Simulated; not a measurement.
## One crystal, many levels of theory: InS (GaSe type monolayer)

Wanted: a ladder of band gaps for InS (GaSe type monolayer), from density functionals to G0W0.

Method: density functionals, hybrids and G0W0, plane waves, PAW.

## 1. The starting structure

The cell holds 4 atoms: 2 In and 2 S. Cell: a = 3.875 Å, b = 3.875 Å, c = 33.600 Å, α = 90.0°, β = 90.0°, γ = 120.0°. Vacuum lies along c.

The structure was relaxed with PBE-D3(BJ). In the band run's own cell and settings the largest force is 0.07 eV/Å. The runs that relaxed it are not among those shown. The Coulomb interaction is cut off across the vacuum.

The logs state that the PAW files were generated under PBE.

## 2. PBE on the 6×6×1 mesh

Levels along a band path and on the mesh show where this functional puts the band edges.

This step: DFT, PBE, plane waves, PAW; PAW set soft_1.

input.yaml

```yaml
crystal:
  lattice:
    - [3.8746900943, 0.0, 0.0]
    - [-1.9373450472, 3.3555800535, 0.0]
    - [0.0, 0.0, 33.6]
  atoms:
    - { symbol: In, position: [0.3333333333, 0.6666666667, 0.5416468838] }
    - { symbol: In, position: [0.3333333333, 0.6666666667, 0.4583531162] }
    - { symbol: S, position: [0.6666666667, 0.3333333333, 0.5771880824] }
    - { symbol: S, position: [0.6666666667, 0.3333333333, 0.4228119176] }
  periodic: [true, true, false]
kpoints:
  mp_grid: { grid: [6, 6, 1] }
  band_path:
    path:
      - [0, 0, 0]
      - [0.5, 0, 0]
      - [0.3333333333333, 0.3333333333333, 0]
      - [0, 0, 0]
    npoints: 10
hamiltonian:
  xc: pbe
  pseudopotentials: { kind: paw, paw: { folder: soft_1 } }
scf:
  occupations: { method: fermi_dirac, width: 0.02 }
  n_extra_bands: 5
output:
  eigenvalues: true
  forces: true
  stress: true
  write_density: true
  write_potential: true
  elf: true
  volumetric_format: npy
```

Started as:

```
> dft run input.yaml --threads 8 --pin off --max-ram 17510MiB --backend cpu --events-out ev --progress --plain --runs-dir out
```

Numbers of over 12 decimals in the logs are rounded to 6 here.

The log of the run:

```text
scf.n_extra_bands = 5 over 19 filled bands (N_el = 38.0): the run solves 24 bands
Engine: dft, aarch64-unknown-linux-gnu
Pseudopotentials: kind: paw
Pseudopotential: In, paw, valence charge 13, recommended cutoff 420 eV (normal), soft_1/In.paw
Pseudopotential: S, paw, valence charge 6, recommended cutoff 420 eV (normal), soft_1/S.paw
Functional definition: PBE
  parameter kappa = 0.804
  parameter beta = 0.066725
  exchange = pbe_x(kappa = kappa, mu = beta*pi^2/3)
  correlation = pbe_c(beta = beta)
Crystal: 4 atoms, lattice volume = 436.862 Å³
Basis set: ecut = 420 eV, 8657 PW (Γ), exchange–correlation on 54×54×450 points (8 copies of the dense FFT grid, shifted against one another)
Bands: 24, of which v1, the nominal top of the filled ones, is band 19 counted from 1 (18 counted from 0)
Symmetry: 12 space group operations
Space group: P-6m2 (ITA 187), of the structure as read, at distance tolerance 7.6e-5 Å
k-points: 7 of 36 (time reversal used)
Non-local potential: In, projectors of the file, l = 0: 2, l = 1: 2, l = 2: 2, l = 3: 1
Non-local potential: S, projectors of the file, l = 0: 2, l = 1: 2, l = 2: 1
PAW form: soft (Blöchl's): semilocal exchange-correlation on the pseudo side does not see the compensation charge
PAW one-centre angular grid: In, 590 points (default); XC on 64 Gauss nodes
PAW one-centre angular grid: S, 110 points (default); XC on 64 Gauss nodes
Initial density: superposition of atomic densities (neutral atoms: chi_scale 0, normalization atom)
Initial wavefunctions: pseudopotential atomic-orbital guess
Functional: x = pbe(κ = 0.804, μ = 0.219515), c = pbe(β = 0.066725)
SCF iter   1: F=—  HF=-13002.891368 eV  |F-HF|=—  |Δ(HF+E_count)|=         —  Δρ=1.90e-2  dr2=3.37e0  ethr=3.10e-3  ⟨swp⟩=17.7  Hψ=1475  notcnv=0
preconditioner: auto → Resta (q_TF=auto, 1.816 Å⁻¹)  ε∞=1.7  [insulator: Δε(μ)=2.037 eV  Ē_g=13.421 eV  σ=0.020 eV  W_gap=1.00  n_scr=18 (ndim 8)  ℏωp=11.0 eV  f_vac=0.729  D(μ)=0.00/eV (n_scr^D=0)  ε∞_Penn≈1.7  vacuum switching on, ρ_ref=1.3e-2 e/Å³]
SCF iter   2: F=—  HF=-13002.231938 eV  |F-HF|=—  |Δ(HF+E_count)|=   6.59e-1  Δρ=1.01e-2  dr2=1.08e0  ethr=3.10e-3  ⟨swp⟩=5.0  Hψ=503  notcnv=0  defer=7
SCF iter   3: F=—  HF=-13002.077143 eV  |F-HF|=—  |Δ(HF+E_count)|=   1.55e-1  Δρ=5.15e-3  dr2=1.36e-1  ethr=2.84e-3  ⟨swp⟩=4.4  Hψ=382  notcnv=0  defer=7
SCF iter   4: F=—  HF=-13002.065565 eV  |F-HF|=—  |Δ(HF+E_count)|=   1.16e-2  Δρ=1.99e-3  dr2=1.39e-2  ethr=3.57e-4  ⟨swp⟩=3.7  Hψ=379  notcnv=0  defer=7
SCF iter   5: F=—  HF=-13002.066369 eV  |F-HF|=—  |Δ(HF+E_count)|=   8.04e-4  Δρ=2.80e-4  dr2=3.56e-4  ethr=3.65e-5  ⟨swp⟩=2.9  Hψ=298  notcnv=0  defer=7
SCF iter   6: F=—  HF=-13002.066536 eV  |F-HF|=—  |Δ(HF+E_count)|=   1.67e-4  Δρ=5.66e-5  dr2=1.78e-5  ethr=9.38e-7  ⟨swp⟩=3.3  Hψ=414  notcnv=0  defer=7
SCF iter   7: F=—  HF=-13002.066534 eV  |F-HF|=—  |Δ(HF+E_count)|=   1.81e-6  Δρ=1.13e-5  dr2=1.20e-6  ethr=4.69e-8  ⟨swp⟩=3.1  Hψ=359  notcnv=0  defer=6
SCF iter   8: F=-13002.066535 eV  HF=-13002.066535 eV  |F-HF|=1.20e-8  |Δ(HF+E_count)|=   1.02e-6  Δρ=2.90e-6  dr2=4.25e-8  ethr=2.63e-10  ⟨swp⟩=22.9  Hψ=2213  notcnv=0
SCF 1 converged in 8 iterations: F = -13002.066535 eV  dr2 = 4.25e-8
[...]
NSCF: frozen V_eff on 31 k-points
SCF converged after 8 iterations
Free energy (F): -13002.066535 eV
Harris-Foulkes:  -13002.066535 eV  (|F-HF|=1.20e-8)
Internal energy: -13002.066535 eV  (E = F + TS)
E sigma→0 (E₀):  -13002.066535 eV
Fermi energy:    -5.460653 eV
--- Per-component energies (eV) ---
  E_band       = -596.263136
  E_kinetic    = 646.663232
  E_local      = -64767.047558  (includes V_loc(G=0)·N_el)
  E_nonlocal   = 723.579210
  E_hartree    = 31858.869868
  E_xc         = -462.026389
  E_vxc        = -341.957670  (∫ρ·V_xc dr)
  E_paw        = -9636.849216  (= ΣΔE_a)
  E_vpaw       = -575.259564  (= ΣTr[D̂ρ^β])
  E_aug_tail   = 0.000293  (compensation charges beyond the density's cutoff)
  E_ewald      = 28634.744024
  E_smearing   = -0.000000  (= −TS)
  E_closure    = -0.000000  (closes the sum)
  Σ components = -13002.066535   (vs F -13002.066535, Δ=0.00e0)
--- Forces (eV/Å), atoms counted from 1 ---
  atom   1  In    -0.00000000     0.00000000     0.06019786
  atom   2  In    -0.00000000     0.00000000    -0.06019786
  atom   3  S      0.00000000    -0.00000000     0.06729992
  atom   4  S      0.00000000    -0.00000000    -0.06729992
  max |Σ_I F_I| component: 6.48e-17 eV/Å
--- 2D stress c σ (N/m, compression-positive) ---
        1.123929       0.000000       0.000000
        0.000000       1.123929       0.000000
        0.000000       0.000000       0.000000
  P = ½ c Tr σ = 1.1239 N/m
--- Band table (eV; the first three rows and the last of 7) ---
  k-point 0: bands = [... 15 lower, -7.1194, -7.0579, -7.0579, -6.4926, -4.5501, -3.1141, -0.7843, -0.7843, ... 1 higher]
  k-point 1: bands = [... 15 lower, -7.9813, -7.4052, -7.3134, -6.4074, -3.7010, -2.4524, -1.6392, -0.6910, ... 1 higher]
  k-point 2: bands = [... 15 lower, -8.1856, -7.9009, -7.7603, -6.6648, -3.6524, -3.4159, -1.6145, -1.1933, ... 1 higher]
  k-point 6: bands = [... 15 lower, -9.3508, -8.1884, -7.7792, -7.2946, -3.6757, -2.8666, -2.1400, -1.0937, ... 1 higher]
```

Run time: 3.2 s. Hardware: 8 threads of Arm Neoverse V2, shared host; peak memory 0.84 GiB.

The column dr2 measures how far the density is from self-consistency, as an energy; F and HF (Harris–Foulkes) agree once it is small.

Numbers from this step:

- filled bands: 19
- gap: 1.854 eV
- valence top at: k = (0.100, 0.100, 0.000)
- conduction bottom at: Γ
- least direct gap: 1.942 eV
- cell height: 33.6 Å
- thickness between outer atoms: 5.187 Å
- ionisation potential (top face): 6.404 eV
- electron affinity (top face): 4.550 eV

Over mesh and path the gap is 1.854 eV, from k = (0.100, 0.100, 0.000) to k = Γ. The least direct gap found is 1.942 eV, at k = Γ. On the 6×6×1 mesh alone the same run gives 1.857 eV, so that mesh misses an edge of PBE: 1.857 − 1.854 = +0.003 eV.

## 3. PBE+SOC on the 6×6×1 mesh

This run has two-component orbitals with spin-orbit coupling.

This step: DFT, PBE with spin-orbit coupling, plane waves, PAW; PAW set soft_1.

input.yaml

```yaml
crystal:
  lattice:
    - [3.8746900943, 0.0, 0.0]
    - [-1.9373450472, 3.3555800535, 0.0]
    - [0.0, 0.0, 33.6]
  atoms:
    - { symbol: In, position: [0.3333333333, 0.6666666667, 0.5416468838] }
    - { symbol: In, position: [0.3333333333, 0.6666666667, 0.4583531162] }
    - { symbol: S, position: [0.6666666667, 0.3333333333, 0.5771880824] }
    - { symbol: S, position: [0.6666666667, 0.3333333333, 0.4228119176] }
  periodic: [true, true, false]
kpoints:
  mp_grid: { grid: [6, 6, 1] }
  band_path:
    path:
      - [0.0, 0.0, 0.0]
      - [0.5, 0.0, 0.0]
      - [0.3333333333, 0.3333333333, 0.0]
      - [0.1, 0.1, 0.0]
    npoints: 1
hamiltonian:
  xc: pbe
  pseudopotentials: { kind: paw_fr, paw: { folder: soft_1 } }
scf:
  occupations: { method: fixed }
  n_extra_bands: 10
magnetization:
  noncollinear: true
  spin_orbit: true
output:
  eigenvalues: true
  forces: true
  stress: true
```

The log of the run:

```text
[...]
non-collinear run that drives no moment, with spin-orbit: no starting moment large enough to seed its density (crystal.atoms[].spin), no starting occupations that ask for one, no magnetisation constraint and no magnetic field, so the semilocal B_xc is pinned to zero
Crystal: 4 atoms, lattice volume = 436.862 Å³
Basis set: ecut = 420 eV, 8657 PW (Γ), exchange–correlation on 54×54×450 points (8 copies of the dense FFT grid, shifted against one another)
Bands: 48, of which v1, the nominal top of the filled ones, is band 38 counted from 1 (37 counted from 0)
Symmetry: 12 space group operations + 12 with time reversal
[...]
k-points: 7 of 36 (time reversal used)
Projection manifold: j_resolved (fully-relativistic pseudo-atomic orbitals)
[...]
atom   1  In    -0.00000000     0.00000000     0.05619074
  atom   2  In    -0.00000000     0.00000000    -0.05619074
  atom   3  S      0.00000000    -0.00000000     0.06085757
  atom   4  S      0.00000000    -0.00000000    -0.06085757
  max |Σ_I F_I| component: 7.40e-17 eV/Å
--- 2D stress c σ (N/m, compression-positive) ---
        1.078582       0.000000       0.000000
        0.000000       1.078582       0.000000
        0.000000       0.000000       0.000000
  P = ½ c Tr σ = 1.0786 N/m
--- Band table (eV; the first three rows and the last of 7) ---
  k-point 0: bands = [... 34 lower, -7.0197, -7.0197, -6.4863, -6.4863, -4.5462, -4.5462, -3.1237, -3.1237, ... 6 higher]
  k-point 1: bands = [... 34 lower, -7.3140, -7.3140, -6.4049, -6.4049, -3.6967, -3.6967, -2.4646, -2.4646, ... 6 higher]
  k-point 2: bands = [... 34 lower, -7.7612, -7.7612, -6.6627, -6.6627, -3.6529, -3.6529, -3.4109, -3.4109, ... 6 higher]
  k-point 6: bands = [... 34 lower, -7.8019, -7.7608, -7.3022, -7.2829, -3.7105, -3.6323, -2.8767, -2.8465, ... 6 higher]
  ° read free of the cell's end (the report's vacuum.weakly_bound_levels)
[key lines of the parts left out:]
SCF converged after 9 iterations
Magnetization: |M| = 0.0000 μB,  M = (+0.0000, +0.0000, +0.0000) μB
Free energy (F): -13005.914398 eV
Fermi energy:    -6.404863 eV
```

Elapsed: 9.9 s, on 8 threads; peak memory 2.3 GiB; 71 s of CPU time.

This step gave:

```
gap                             : 1.854 eV
valence top at                  : k = (0.100, 0.100, 0.000)
conduction bottom at            : Γ
least direct gap                : 1.940 eV
cell height                     : 33.6 Å
thickness between outer atoms   : 5.187 Å
ionisation potential (top face) : 6.400 eV
electron affinity (top face)    : 4.546 eV
```

Over mesh and listed points the gap is 1.854 eV, from k = (0.100, 0.100, 0.000) to k = Γ. The least direct gap found is 1.940 eV, at k = Γ. On the 6×6×1 mesh alone the same run gives 1.859 eV, so that mesh misses an edge of PBE+SOC: 1.859 − 1.854 = +0.005 eV. PBE+SOC against PBE: 1.854 − 1.854 = +0.000 eV, with the same mesh, set of files (read in its fully relativistic form for the spin-orbit run) and cutoff, and both edges at the same k points. The spin-orbit run sees mesh and listed points alone, so its gap is an upper bound: the coupling can move an edge off these points, the more so as this crystal has no centre of inversion, and the change over the zone, its sign included where it is small, is not known.

## 4. HSE06 on the 3×3×1 mesh

HSE06 mixes in a quarter of exact exchange at short range.

This step: DFT, HSE06, plane waves, PAW; PAW set soft_1.

Edit input.yaml of step 3 so:

```diff
@@ -12,3 +12,3 @@
 kpoints:
-  mp_grid: { grid: [6, 6, 1] }
+  mp_grid: { grid: [3, 3, 1] }
   band_path:
@@ -21,13 +21,8 @@
 hamiltonian:
-  xc: pbe
-  pseudopotentials: { kind: paw_fr, paw: { folder: soft_1 } }
+  xc: hse06
+  pseudopotentials: { kind: paw, paw: { folder: soft_1 } }
 scf:
   occupations: { method: fixed }
-  n_extra_bands: 10
-magnetization:
-  noncollinear: true
-  spin_orbit: true
+  n_extra_bands: 5
 output:
   eigenvalues: true
-  forces: true
-  stress: true
```

The log of the run:

```text
[...]
exact exchange: scf.exx.singularity resolves to wigner_seitz, which cuts the screened interaction at the faces of the exchange supercell's Wigner-Seitz cell, so that each pair interacts once, at the shortest of its separations (the periodic images that this leaves out come, for a point-like exchange hole, to about 0.001 eV on a filled level). The cut falls within the interaction's reach, and what an exchange supercel [...]
[...]
Internal energy: -13010.894093 eV  (E = F + TS)
E sigma→0 (E₀):  -13010.894093 eV
Fermi energy:    -7.004362 eV
[...]
--- Band table (eV) ---
  k-point 0: bands = [... 15 lower, -7.7803, -7.7133, -7.7133, -7.0044, -4.2038, -2.7307, -0.3376, -0.3376, ... 1 higher]
  k-point 1: bands = [... 15 lower, -8.9508, -8.6279, -8.4794, -7.2205, -3.4524, -3.0003, -1.2659, -0.7927, ... 1 higher]
  k-point 2: bands = [... 15 lower, -10.1834, -8.9774, -8.5330, -7.8734, -3.5600, -2.4116, -1.8884, -0.7073, ... 1 higher]
  the weakly bound empty levels are not read free of the cell's end (exact_exchange)
[key lines of the parts left out:]
Free energy (F): -13010.894093 eV
```

Elapsed: 22 s, on 8 threads; peak memory 0.97 GiB.

This step gave:

```
gap                             : 2.731 eV
valence top at                  : k = (0.100, 0.100, 0.000)
conduction bottom at            : Γ
least direct gap                : 2.801 eV
ionisation potential (top face) : 6.934 eV
electron affinity (top face)    : 4.204 eV
exact-exchange fraction         : 0.25
```

Over mesh and listed points the gap is 2.731 eV, from k = (0.100, 0.100, 0.000) to k = Γ. The least direct gap found is 2.801 eV, at k = Γ. On the 3×3×1 mesh alone the same run gives 2.801 eV, so that mesh misses an edge of HSE06: 2.801 − 2.731 = +0.070 eV. HSE06 against PBE: 2.731 − 1.854 = +0.877 eV. The runs also differ in mesh (6×6×1 and 3×3×1), so how much of this comes from the functional alone is not known.

## 5. G0W0@PBE, 6×6×1 mesh, 350 empty bands, screening to 50 eV, PAW set soft_1 files

G0W0 replaces the xc potential by a self-energy built once from the orbitals of the start. Levels are corrected in the window of bands that the input names, at points of the mesh.

This step: G0W0 on PBE, plane waves, PAW; PAW set soft_1.

input.yaml

```yaml
crystal:
  lattice:
    - [3.8746900943, 0.0, 0.0]
    - [-1.9373450472, 3.3555800535, 0.0]
    - [0.0, 0.0, 33.6]
  atoms:
    - { symbol: In, position: [0.3333333333, 0.6666666667, 0.5416468838] }
    - { symbol: In, position: [0.3333333333, 0.6666666667, 0.4583531162] }
    - { symbol: S, position: [0.6666666667, 0.3333333333, 0.5771880824] }
    - { symbol: S, position: [0.6666666667, 0.3333333333, 0.4228119176] }
  periodic: [true, true, false]
kpoints:
  mp_grid: { grid: [6, 6, 1] }
hamiltonian:
  xc: pbe
  pseudopotentials: { kind: paw, paw: { folder: soft_1 } }
scf:
  occupations: { method: fixed }
  convergence: { dr2_threshold: 1.0e-10 }
gw:
  n_empty_bands: 350
  ecut_chi: 50.0
  qp_bands: [v2, c2]
  qp_kpoints: band_edges
  screening: { model: contour_deformation }
```

The log of the run:

```text
[...]
Crystal: 4 atoms, lattice volume = 436.862 Å³
Basis set: ecut = 420 eV, 8657 PW (Γ)
Bands: 23, of which v1, the nominal top of the filled ones, is band 19 counted from 1 (18 counted from 0)
[... 1 set-up line left out ...]
[...]
k-points: 7 of 36 (time reversal used)
[...]
1    21     -2.4524    -7.4734    -3.5870   -11.8409  0.7766    -1.6574    -1.6718  root
[...]
6    18     -7.7791   -17.6217     2.6920   -14.3444  0.7101    -8.3779    -8.3645  root
     6    19     -7.2946   -15.1387     1.4157   -13.0699  0.7601    -7.9570    -7.9476  root
     6    20     -3.6757    -7.2372    -2.9823   -10.7410  0.7814    -3.1490    -3.1543  root
     6    21     -2.8666   -10.4528    -3.4774   -15.0048  0.7663    -1.7634    -1.7920  root
[key lines of the parts left out:]
SCF converged after 11 iterations
Free energy (F): -13002.066605 eV
Fermi energy:    -6.407389 eV
```

Run time: 97 s. Hardware: 8 threads; peak memory 6.2 GiB.

Numbers from this step:

* bands summed: 369
* plane waves in the screening matrix: 339
* G0W0 gap over the corrected points: 3.189 eV
* k of the valence top: 0, 0.1667, 0
* k of the conduction bottom: 0, 0, 0
* starting gap on the mesh: 1.857 eV
* Z at the valence top: 0.7486
* Z at the conduction bottom: 0.7801
* least direct G0W0 gap over the corrected points: 3.286 eV

Over all 7 irreducible mesh points the G0W0 gap is 3.189 eV, from k = (0.000, 0.167, 0.000) to k = Γ. The PBE gap of this run on the mesh is 1.857 eV. The two states that bound the G0W0 gap lie that far apart at the start, so the correction of the gap is 3.189 − 1.857 = +1.332 eV.

## 6. Gap and time by level

Each gap is the least one over the points named; times are wall times on shared hosts, not benchmarks. A G0W0 time includes the run's own self-consistent start. Runs with listed points see these and the mesh alone, so an edge that moves elsewhere is missed. Rows marked * are further runs, not shown as steps, whose inputs differ from the G0W0 step on the same start in the columns given; solver thresholds can differ too.

```tsv
level	mesh	files, cutoff	bands summed, screening	points	gap (eV)	valence top	conduction bottom	least direct gap (eV)	time
PBE	6×6×1	soft_1 PAW, 420 eV	-	mesh and path	1.854	(0.100, 0.100, 0.000)	Γ	1.942	3.2 s
PBE+SOC	6×6×1	soft_1 PAW, 420 eV	-	mesh and listed points	1.854	(0.100, 0.100, 0.000)	Γ	1.940	9.9 s
HSE06	3×3×1	soft_1 PAW, 420 eV	-	mesh and listed points	2.731	(0.100, 0.100, 0.000)	Γ	2.801	22 s
G0W0@PBE*	6×6×1	soft_1 PAW, 420 eV	165, 28 eV	all 7 irreducible mesh points	3.202	(0.000, 0.167, 0.000)	Γ	3.319	25 s
G0W0@PBE	6×6×1	soft_1 PAW, 420 eV	369, 50 eV	all 7 irreducible mesh points	3.189	(0.000, 0.167, 0.000)	Γ	3.286	97 s
```

## 7. Summary of results

```json
{"PBE, over mesh and path": "1.854 eV", "PBE+SOC, over mesh and listed points": "1.854 eV", "HSE06, over mesh and listed points": "2.731 eV", "G0W0@PBE (369 bands, 6×6×1), over all 7 irreducible mesh points": "3.189 eV", "known limits": "finite bands, screening cutoff and k mesh; no spin-orbit coupling in G0W0; d shells not analysed; screening cutoff under 40 eV in some runs"}
```

**Reading.** The rows run from 1.854 eV (PBE+SOC) to 3.202 eV (G0W0@PBE (165 bands, 6×6×1)). They differ in mesh, bands and screening cutoff of G0W0 and the points over which the gap was sought as well as in level, so only pairs that share these are like for like. PBE+SOC against PBE: 1.854 − 1.854 = +0.000 eV, with the same mesh, set of files (read in its fully relativistic form for the spin-orbit run) and cutoff, and both edges at the same k points. The spin-orbit run sees mesh and listed points alone, so its gap is an upper bound: the coupling can move an edge off these points, the more so as this crystal has no centre of inversion, and the change over the zone, its sign included where it is small, is not known. G0W0@PBE (369 bands, 6×6×1) moves the gap of its own start on the mesh by 3.189 − 1.857 = +1.332 eV, between the same two levels. Over mesh and path, PBE puts the valence top at k = (0.100, 0.100, 0.000), where no G0W0 correction was computed. The G0W0 gap over the whole zone is therefore not known from this run; at its settings it can only be equal to or under the 3.189 eV found, and no correction is carried over from another point. For the start itself the gap is 1.854 eV over mesh and path and 1.857 eV on the mesh of the G0W0 run. What spin-orbit coupling does to the G0W0 levels was not computed, so no sum with the G0W0 gap is formed. For G0W0@PBE: from 165 bands and 28 eV to 369 bands and 50 eV the gap moves by 3.189 − 3.202 = −0.013 eV; bands and screening cutoff rise together, so their parts are not told apart. Two runs can't test a law of convergence, so the limit is not known. The G0W0 runs are scalar-relativistic. One-shot GW is known to converge slowly in bands for compounds with shallow d shells. The cell holds In; the filling of the d shell and its place against the gap were not analysed here. No pair of G0W0 runs that differ in the mesh alone is shown (6×6×1 is a supercell whose nearest images lie 23 Å apart), so the error from the mesh is not known here. G0W0 is shown with one set of atomic data (soft_1 PAW), so the error from the files is not known here. A screening cutoff under 40 eV is crude: G0W0@PBE with 165 bands at 28 eV.

[Paths, hosts, dates, memory and timing lines, banners, echoed tables and standing remarks are left out of the program output.]

[Logs are printed without paths, hosts, clocks, repeated set-up lines and the standing remarks that a program may print on its own settings, such as how far it seeks lower states.]

[Runs of the session that timed out or met a known fault of the program may be left out.]

[Cells called generated may have been cut or substituted from an entry of the Crystallography Open Database or the Materials Project.]

[Hosts, paths, dates, database ids (printed as entryN), source tags and the programs' standing remarks are cut or masked in the printed files.]
